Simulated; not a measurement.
# Σ3 (112) boundary in bcc W with Ti (substitutional): structure and resistance

Wanted: what the Σ3 (112) boundary in bcc W with Ti (substitutional) costs an interconnect.

Main program and level: unnamed code; plane-wave DFT, PBE, PAW files; relaxation of a bicrystal slab with its lowest layers held; PAW set soft_1, in the first sound run; inputs show where later runs differ.

### Step 1. The starting structure

The cell holds 15 atoms: 14 W and 1 Ti. Cell: a = 2.741 Å, b = 4.476 Å, c = 29.088 Å, α = 90.0°, β = 90.0°, γ = 90.0°. It derives from W. built on the (1 1 2) plane; 1 overlapping atoms removed and the grains opened by 0 Å. Vacuum lies along c.

### Step 2. Relaxing the bicrystal

The boundary is built by mirroring the lower grain in the boundary plane and removing any atoms that overlap; then the Ti is put in at the boundary. A thin bicrystal slab is relaxed first, with the lowest layers held and the upper grain free to shift and open.

input.yaml

```yaml
crystal:
  lattice:
    - [2.7407971979, 0.0, 0.0]
    - [0.0, 4.4757030822, 0.0]
    - [0.0, 0.0, 29.0883386558]
  atoms:
    - { symbol: W, position: [0.9999999999, 0.0, 0.171890188] }
    - { symbol: W, position: [0.3333333333, 0.5, 0.2163074442] }
    - { symbol: W, position: [0.6666666666, 0.0, 0.2607247003] }
    - { symbol: W, position: [1.0, 0.5, 0.3051419565] }
    - { symbol: W, position: [0.3333333333, 0.0, 0.3495592127] }
    - { symbol: W, position: [0.6666666667, 0.5, 0.3939764689] }
    - { symbol: Ti, position: [0.0, 0.0, 0.438393725] }
    - { symbol: W, position: [0.6666666667, 0.5, 0.4828109812] }
    - { symbol: W, position: [0.3333333333, 0.0, 0.5272282374] }
    - { symbol: W, position: [1.0, 0.5, 0.5716454935] }
    - { symbol: W, position: [0.6666666666, 0.0, 0.6160627497] }
    - { symbol: W, position: [0.3333333333, 0.5, 0.6604800059] }
    - { symbol: W, position: [0.9999999999, 0.0, 0.7048972621] }
    - { symbol: W, position: [0.6666666666, 0.5, 0.7493145182] }
    - { symbol: W, position: [0.3333333332, 0.0, 0.7937317744] }
kpoints:
  mp_grid: { grid: [9, 5, 1] }
hamiltonian:
  xc: pbe
  pseudopotentials: { kind: paw, paw: { folder: soft_1 } }
scf:
  occupations: { method: fermi_dirac, width: 0.1 }
relax:
  f_tol: 0.03
  max_steps: 80
  constraints: [{ sites: [0, 1, 2] }]
```

The run is started by

```
> dft run input.yaml --threads 4 --pin off --max-ram 15360MiB --backend cpu --events-out ev --progress --plain --runs-dir out
```

Numbers of over 12 decimals in the logs are rounded to 6 here.

Output:

```text
Engine: dft, aarch64-unknown-linux-gnu
Pseudopotentials: kind: paw
Pseudopotential: W, paw, valence charge 14, recommended cutoff 420 eV (normal), soft_1/W.paw
Pseudopotential: Ti, paw, valence charge 12, recommended cutoff 420 eV (normal), soft_1/Ti.paw
Functional definition: PBE
  parameter kappa = 0.804
  parameter beta = 0.066725
  exchange = pbe_x(kappa = kappa, mu = beta*pi^2/3)
  correlation = pbe_c(beta = beta)
Crystal: 15 atoms, lattice volume = 356.826 Å³
Basis set: ecut = 420 eV, 7043 PW (Γ), exchange–correlation on 40×60×400 points (8 copies of the dense FFT grid, shifted against one another)
Bands: 125, of which v1, the nominal top of the filled ones, is band 104 counted from 1 (103 counted from 0)
Symmetry: 2 space group operations
Space group: Pm (ITA 6), of the structure as read, at distance tolerance 7.1e-5 Å
k-points: 15 of 45 (time reversal used)
Non-local potential: W, projectors of the file, l = 0: 3, l = 1: 2, l = 2: 2, l = 3: 1
Non-local potential: Ti, projectors of the file, l = 0: 3, l = 1: 2, l = 2: 3, l = 3: 1
PAW form: soft (Blöchl's): semilocal exchange-correlation on the pseudo side does not see the compensation charge
PAW one-centre angular grid: W, 590 points (default); XC on 64 Gauss nodes
PAW one-centre angular grid: Ti, 590 points (default); XC on 64 Gauss nodes
Initial density: superposition of atomic densities (neutral atoms: chi_scale 0, normalization atom)
Initial wavefunctions: pseudopotential atomic-orbital guess
Functional: x = pbe(κ = 0.804, μ = 0.219515), c = pbe(β = 0.066725)
SCF iter   1: F=—  HF=-147904.570824 eV  |F-HF|=—  |Δ(HF+E_count)|=         —  Δρ=6.20e-2  dr2=2.63e2  ethr=3.10e-3  ⟨swp⟩=8.8  Hψ=8901  notcnv=0
preconditioner: auto → LDOS  [metal: Δε(μ)=0.037 eV  Ē_g=5.037 eV  σ=0.100 eV  W_gap=0.09  n_scr=78 (ndim 8)  ℏωp=18.4 eV  f_vac=0.274  D(μ)=7.92/eV (n_scr^D=44)  β→1.0]
SCF iter   2: F=—  HF=-147903.924737 eV  |F-HF|=—  |Δ(HF+E_count)|=   6.46e-1  Δρ=5.59e-2  dr2=2.42e2  ethr=3.10e-3  ⟨swp⟩=9.7  Hψ=8209  notcnv=0  defer=16
SCF iter   3: F=—  HF=-147896.984876 eV  |F-HF|=—  |Δ(HF+E_count)|=    6.94e0  Δρ=1.15e-2  dr2=6.79e0  ethr=3.10e-3  ⟨swp⟩=8.0  Hψ=5917  notcnv=0  defer=12
SCF iter   4: F=—  HF=-147896.801962 eV  |F-HF|=—  |Δ(HF+E_count)|=   1.83e-1  Δρ=3.34e-3  dr2=6.62e-2  ethr=3.10e-3  ⟨swp⟩=2.6  Hψ=2340  notcnv=0  defer=8
SCF iter   5: F=—  HF=-147896.780041 eV  |F-HF|=—  |Δ(HF+E_count)|=   2.19e-2  Δρ=1.52e-3  dr2=5.36e-2  ethr=3.18e-5  ⟨swp⟩=6.0  Hψ=4462  notcnv=0  defer=14
SCF iter   6: F=—  HF=-147896.780099 eV  |F-HF|=—  |Δ(HF+E_count)|=   5.83e-5  Δρ=5.40e-4  dr2=3.67e-3  ethr=2.58e-5  ⟨swp⟩=1.7  Hψ=1970  notcnv=0  defer=6
SCF iter   7: F=—  HF=-147896.779574 eV  |F-HF|=—  |Δ(HF+E_count)|=   5.26e-4  Δρ=2.11e-4  dr2=8.45e-4  ethr=1.76e-6  ⟨swp⟩=2.0  Hψ=2576  notcnv=0  defer=6
SCF iter   8: F=—  HF=-147896.779641 eV  |F-HF|=—  |Δ(HF+E_count)|=   6.74e-5  Δρ=9.07e-5  dr2=7.29e-5  ethr=4.06e-7  ⟨swp⟩=2.1  Hψ=2581  notcnv=0  defer=6
SCF iter   9: F=-147896.779632 eV  HF=-147896.779642 eV  |F-HF|=9.91e-6  |Δ(HF+E_count)|=   6.44e-7  Δρ=3.20e-5  dr2=1.48e-5  ethr=1.08e-8  ⟨swp⟩=5.7  Hψ=6385  notcnv=0
SCF 1 converged in 9 iterations: F = -147896.779632 eV  dr2 = 1.48e-5
  greatest PAW one-centre occupation: 0.999 electrons in one spin orbital (limit 2), on the W atom at site 5 (counted from 0), in its partial waves of l = 0
relax step   1: F+E_penalty+E_count = -147896.77963170 eV  Δ(F+E_penalty+E_count) = +0.000e0 eV  max|allowed force component| = 1.724e0 eV/Å  Δτ_max = 0.0000 Å  (9 SCF iters, dr2 threshold 2.25e-5 eV, accepted)
Initial density: handed on by an earlier stage of this run
Initial wavefunctions: those handed on with the density
SCF iter   1: F=—  HF=-147897.131951 eV  |F-HF|=—  |Δ(HF+E_count)|=         —  Δρ=1.37e-2  dr2=7.39e0  ethr=3.10e-3  ⟨swp⟩=6.7  Hψ=4744  notcnv=0  defer=2
preconditioner: auto → LDOS  [metal: Δε(μ)=0.024 eV  Ē_g=4.712 eV  σ=0.100 eV  W_gap=0.06  n_scr=78 (ndim 8)  ℏωp=18.4 eV  f_vac=0.283  D(μ)=9.33/eV (n_scr^D=50)  β→1.0]
SCF iter   2: F=—  HF=-147897.034293 eV  |F-HF|=—  |Δ(HF+E_count)|=   9.77e-2  Δρ=5.85e-3  dr2=4.88e-1  ethr=3.10e-3  ⟨swp⟩=2.3  Hψ=2554  notcnv=0  defer=2
SCF iter   3: F=—  HF=-147896.975985 eV  |F-HF|=—  |Δ(HF+E_count)|=   5.83e-2  Δρ=2.56e-3  dr2=9.48e-2  ethr=2.35e-4  ⟨swp⟩=3.5  Hψ=4187  notcnv=0  defer=4
SCF iter   4: F=—  HF=-147896.960208 eV  |F-HF|=—  |Δ(HF+E_count)|=   1.58e-2  Δρ=4.12e-4  dr2=2.28e-3  ethr=4.56e-5  ⟨swp⟩=2.7  Hψ=2901  notcnv=0  defer=3
SCF iter   5: F=—  HF=-147896.960083 eV  |F-HF|=—  |Δ(HF+E_count)|=   1.25e-4  Δρ=1.43e-4  dr2=1.64e-4  ethr=1.09e-6  ⟨swp⟩=2.9  Hψ=2924  notcnv=0  defer=2
SCF iter   6: F=-147896.960105 eV  HF=-147896.960115 eV  |F-HF|=9.15e-6  |Δ(HF+E_count)|=   3.15e-5  Δρ=4.44e-5  dr2=2.10e-5  ethr=4.81e-8  ⟨swp⟩=3.0  Hψ=7361  notcnv=0
SCF 2 converged in 6 iterations: F = -147896.960105 eV  dr2 = 2.10e-5
relax step   2: F+E_penalty+E_count = -147896.96010537 eV  Δ(F+E_penalty+E_count) = -1.805e-1 eV  max|allowed force component| = 1.646e0 eV/Å  Δτ_max = 0.1910 Å  (6 SCF iters, dr2 threshold 1.00e-4 eV, accepted)
iter 1 solved again at ethr=1.24e-3 eV; its pass at ethr=3.10e-3 eV (dr2=2.57e0 eV) is discarded
SCF iter   1: F=—  HF=-147897.206931 eV  |F-HF|=—  |Δ(HF+E_count)|=         —  Δρ=1.36e-2  dr2=2.45e0  ethr=1.24e-3  ⟨swp⟩=1.1  Hψ=6835  notcnv=0  defer=2
preconditioner: auto → LDOS  [metal: Δε(μ)=0.018 eV  Ē_g=4.649 eV  σ=0.100 eV  W_gap=0.04  n_scr=78 (ndim 8)  ℏωp=18.4 eV  f_vac=0.276  D(μ)=9.10/eV (n_scr^D=48)  β→1.0]
SCF iter   2: F=—  HF=-147897.168559 eV  |F-HF|=—  |Δ(HF+E_count)|=   3.84e-2  Δρ=5.68e-3  dr2=4.17e-1  ethr=1.18e-3  ⟨swp⟩=2.7  Hψ=2993  notcnv=0  defer=2
SCF iter   3: F=—  HF=-147897.128286 eV  |F-HF|=—  |Δ(HF+E_count)|=   4.03e-2  Δρ=2.73e-3  dr2=1.05e-1  ethr=2.00e-4  ⟨swp⟩=2.9  Hψ=3702  notcnv=0  defer=2
SCF iter   4: F=—  HF=-147897.114328 eV  |F-HF|=—  |Δ(HF+E_count)|=   1.40e-2  Δρ=5.05e-4  dr2=2.09e-3  ethr=5.05e-5  ⟨swp⟩=2.5  Hψ=2728  notcnv=0  defer=1
SCF iter   5: F=—  HF=-147897.113282 eV  |F-HF|=—  |Δ(HF+E_count)|=   1.05e-3  Δρ=1.53e-4  dr2=2.20e-4  ethr=1.00e-6  ⟨swp⟩=2.7  Hψ=3397  notcnv=0  defer=1
SCF iter   6: F=-147897.113278 eV  HF=-147897.113284 eV  |F-HF|=5.25e-6  |Δ(HF+E_count)|=   1.63e-6  Δρ=4.55e-5  dr2=1.66e-5  ethr=4.81e-8  ⟨swp⟩=3.0  Hψ=7305  notcnv=0
SCF 3 converged in 6 iterations: F = -147897.113278 eV  dr2 = 1.66e-5
relax step   3: F+E_penalty+E_count = -147897.11327843 eV  Δ(F+E_penalty+E_count) = -1.532e-1 eV  max|allowed force component| = 2.546e-1 eV/Å  Δτ_max = 0.1945 Å  (6 SCF iters, dr2 threshold 1.00e-4 eV, accepted)
[... from here on, the SCF cycles and remarks between the steps are left out ...]
relax step   4: F+E_penalty+E_count = -147897.13077143 eV  Δ(F+E_penalty+E_count) = -1.749e-2 eV  max|allowed force component| = 1.955e-1 eV/Å  Δτ_max = 0.0792 Å  (7 SCF iters, dr2 threshold 4.05e-6 eV, accepted)
relax step   5: F+E_penalty+E_count = -147897.15710056 eV  Δ(F+E_penalty+E_count) = -2.633e-2 eV  max|allowed force component| = 2.879e-1 eV/Å  Δτ_max = 0.1212 Å  (7 SCF iters, dr2 threshold 2.39e-6 eV, accepted)
relax step   6: F+E_penalty+E_count = -147897.19173981 eV  Δ(F+E_penalty+E_count) = -3.464e-2 eV  max|allowed force component| = 3.360e-1 eV/Å  Δτ_max = 0.1912 Å  (6 SCF iters, dr2 threshold 4.88e-5 eV, accepted)
relax step   7: F+E_penalty+E_count = -147897.14545163 eV  Δ(F+E_penalty+E_count) = +4.629e-2 eV  max|allowed force component| = 7.050e-1 eV/Å  Δτ_max = 0.1955 Å  (6 SCF iters, dr2 threshold 1.00e-4 eV, rejected (line search))
relax step   8: F+E_penalty+E_count = -147897.22185817 eV  Δ(F+E_penalty+E_count) = -3.012e-2 eV  max|allowed force component| = 1.159e-1 eV/Å  Δτ_max = 0.0977 Å  (9 SCF iters, accepted)
relax step   9: F+E_penalty+E_count = -147897.22780710 eV  Δ(F+E_penalty+E_count) = -5.949e-3 eV  max|allowed force component| = 1.800e-1 eV/Å  Δτ_max = 0.1000 Å  (7 SCF iters, dr2 threshold 1.60e-6 eV, accepted)
relax step  10: F+E_penalty+E_count = -147897.23010338 eV  Δ(F+E_penalty+E_count) = -2.296e-3 eV  max|allowed force component| = 6.615e-2 eV/Å  Δτ_max = 0.0574 Å  (6 SCF iters, dr2 threshold 3.85e-6 eV, accepted)
SCF iter   1: F=—  HF=-147897.231522 eV  |F-HF|=—  |Δ(HF+E_count)|=         —  Δρ=1.18e-3  dr2=3.15e-3  ethr=1.48e-5  ⟨swp⟩=2.6  Hψ=3332  notcnv=0  defer=1
preconditioner: auto → LDOS  [metal: Δε(μ)=0.026 eV  Ē_g=4.645 eV  σ=0.100 eV  W_gap=0.06  n_scr=78 (ndim 8)  ℏωp=18.4 eV  f_vac=0.275  D(μ)=8.21/eV (n_scr^D=44)  β→1.0]
SCF iter   2: F=—  HF=-147897.231278 eV  |F-HF|=—  |Δ(HF+E_count)|=   2.44e-4  Δρ=3.66e-4  dr2=7.66e-4  ethr=1.51e-6  ⟨swp⟩=2.1  Hψ=3512  notcnv=0  defer=1
SCF iter   3: F=—  HF=-147897.231103 eV  |F-HF|=—  |Δ(HF+E_count)|=   1.75e-4  Δρ=9.90e-5  dr2=9.13e-5  ethr=3.68e-7  ⟨swp⟩=2.3  Hψ=3269  notcnv=0  defer=1
SCF iter   4: F=—  HF=-147897.230544 eV  |F-HF|=—  |Δ(HF+E_count)|=   5.59e-4  Δρ=2.82e-5  dr2=7.39e-6  ethr=4.39e-8  ⟨swp⟩=3.4  Hψ=3291  notcnv=0  defer=1
SCF iter   5: F=—  HF=-147897.230544 eV  |F-HF|=—  |Δ(HF+E_count)|=   9.93e-7  Δρ=6.13e-6  dr2=1.50e-7  ethr=3.55e-9  ⟨swp⟩=2.7  Hψ=3210  notcnv=0  defer=1
SCF iter   6: F=-147897.230544 eV  HF=-147897.230544 eV  |F-HF|=2.08e-8  |Δ(HF+E_count)|=   1.56e-7  Δρ=2.58e-6  dr2=5.76e-8  ethr=4.81e-11  ⟨swp⟩=5.4  Hψ=6670  notcnv=0
SCF 11 converged in 6 iterations: F = -147897.230544 eV  dr2 = 5.76e-8
relax step  11: F+E_penalty+E_count = -147897.23054364 eV  Δ(F+E_penalty+E_count) = -4.403e-4 eV  max|allowed force component| = 2.308e-2 eV/Å  Δτ_max = 0.0154 Å  (6 SCF iters, accepted)
SCF converged after 6 iterations
Free energy (F): -147897.230544 eV
Harris-Foulkes:  -147897.230544 eV  (|F-HF|=2.08e-8)
Internal energy: -147896.951838 eV  (E = F + TS)
E sigma→0 (E₀):  -147897.091191 eV
Entropy (-TS):   -0.278705 eV (-18.580 meV/atom)
Fermi energy:    13.105624 eV
--- Per-component energies (eV) ---
  E_band       = -3112.704906
  E_kinetic    = 6171.264677
  E_local      = -170571.118712  (includes V_loc(G=0)·N_el)
  E_nonlocal   = -292.623234
  E_hartree    = 83700.217160
  E_xc         = -3855.232864
  E_vxc        = -3372.579341  (∫ρ·V_xc dr)
  E_paw        = -121131.448700  (= ΣΔE_a)
  E_vpaw       = -2448.097602  (= ΣTr[D̂ρ^β])
  E_aug_tail   = 0.001996  (compensation charges beyond the density's cutoff)
  E_ewald      = 58081.987838
  E_smearing   = -0.278705  (= −TS)
  E_closure    = -0.000000  (closes the sum)
  Σ components = -147897.230544   (vs F -147897.230544, Δ=0.00e0)
--- Forces (eV/Å), atoms counted from 1 ---
  atom   1  W     -0.21076414    -0.00000000     1.71609526
  atom   2  W     -0.14464260     0.00000000    -1.27382285
  atom   3  W      0.35286312     0.00000000    -0.45347520
  atom   4  W      0.00071240    -0.00000000     0.02308200
  atom   5  W      0.00950261     0.00000000    -0.00952272
  atom   6  W     -0.01277102    -0.00000000    -0.00240276
  atom   7  Ti    -0.00234004    -0.00000000    -0.00335830
  atom   8  W      0.01115219     0.00000000    -0.00139224
  atom   9  W      0.00042095     0.00000000     0.00321233
  atom  10  W     -0.01331139    -0.00000000    -0.00001894
  atom  11  W      0.00970072    -0.00000000     0.00838855
  atom  12  W     -0.00511753     0.00000000    -0.01284115
  atom  13  W      0.01103247    -0.00000000     0.00227471
  atom  14  W     -0.00809405    -0.00000000    -0.01088278
  atom  15  W      0.00172575     0.00000000     0.01472441
  max |Σ_I F_I| component: 6.94e-5 eV/Å
--- Relaxed structure (11 steps of the walk, 10 accepted, 0 SCFs on fresh bases) ---
  F+E_penalty+E_count = -147897.23054364 eV   max|allowed force component| = 2.308e-2 eV/Å
  atoms:
    - { symbol: W, position: [1.000000, 0.0, 0.171890188] }
    - { symbol: W, position: [0.3333333333, 0.500000, 0.2163074442] }
    - { symbol: W, position: [0.6666666666, 0.0, 0.2607247003] }
    - { symbol: W, position: [1.000712, 0.500000, 0.304721] }
    - { symbol: W, position: [0.342791, -3.37102000852615e-19, 0.350026] }
    - { symbol: W, position: [0.638658, 0.500000, 0.395666] }
    - { symbol: Ti, position: [0.142298, -2.2160122504183314e-18, 0.441465] }
    - { symbol: W, position: [0.853505, 0.500000, 0.487747] }
    - { symbol: W, position: [0.530023, -3.310485696487179e-18, 0.531816] }
    - { symbol: W, position: [1.178068, 0.500000, 0.577166] }
    - { symbol: W, position: [0.849290, -3.3653445026211856e-18, 0.620727] }
    - { symbol: W, position: [0.516321, 0.500000, 0.666856] }
    - { symbol: W, position: [1.187074, -4.563211659940145e-18, 0.711221] }
    - { symbol: W, position: [0.839666, 0.500000, 0.757101] }
    - { symbol: W, position: [0.481781, -9.841995135770893e-19, 0.795096] }
```

Wall time 3.6 min (4 threads of Arm Neoverse V1, shared host); peak memory 1.4 GiB; 14 min of CPU time.

Relaxation path:

```
step  energy less that of the first step (eV)  largest force component (eV/Å)
   1                                   0.0000                          1.7239
   2                                  -0.1805                          1.6461
   3                                  -0.3336                          0.2546
   4                                  -0.3511                          0.1955
   5                                  -0.3775                          0.2879
   6                                  -0.4121                          0.3360
   7                                  -0.3658                          0.7050
   8                                  -0.4422                          0.1159
   9                                  -0.4482                          0.1800
  10                                  -0.4505                          0.0662
  11                                  -0.4509                          0.0231
```

Relaxation step 7 was tried and not accepted.

Forces are held to the 2 operations that the run works with; a distortion that breaks them can't arise in this run.

The atoms that moved most (Å):

```
atom     dx     dy     dz  length
  W9  0.539  0.000  0.133   0.555
 W13  0.513  0.000  0.184   0.545
 W12  0.502  0.000  0.185   0.535
  W8  0.512  0.000  0.144   0.532
 W14  0.474  0.000  0.227   0.525
 W11  0.501  0.000  0.136   0.519
 W10  0.488  0.000  0.161   0.514
 W15  0.407  0.000  0.040   0.409
```

Numbers from this step:

```
free energy             : -147897.2305 eV
energy at zero smearing : -147897.0912 eV
Fermi energy            : 13.11 eV
```

The largest force component on a free atom ends at 0.023 eV/Å, under the tolerance of 0.03, after 11 steps.

(Part 1 of 2 ends here.)

[Logs are printed without paths, hosts, clocks, repeated set-up lines and the standing remarks that a program may print on its own settings, such as how far it seeks lower states.]

[Hosts, paths, dates, database ids (printed as entryN), source tags and the programs' standing remarks are cut or masked in the printed files.]
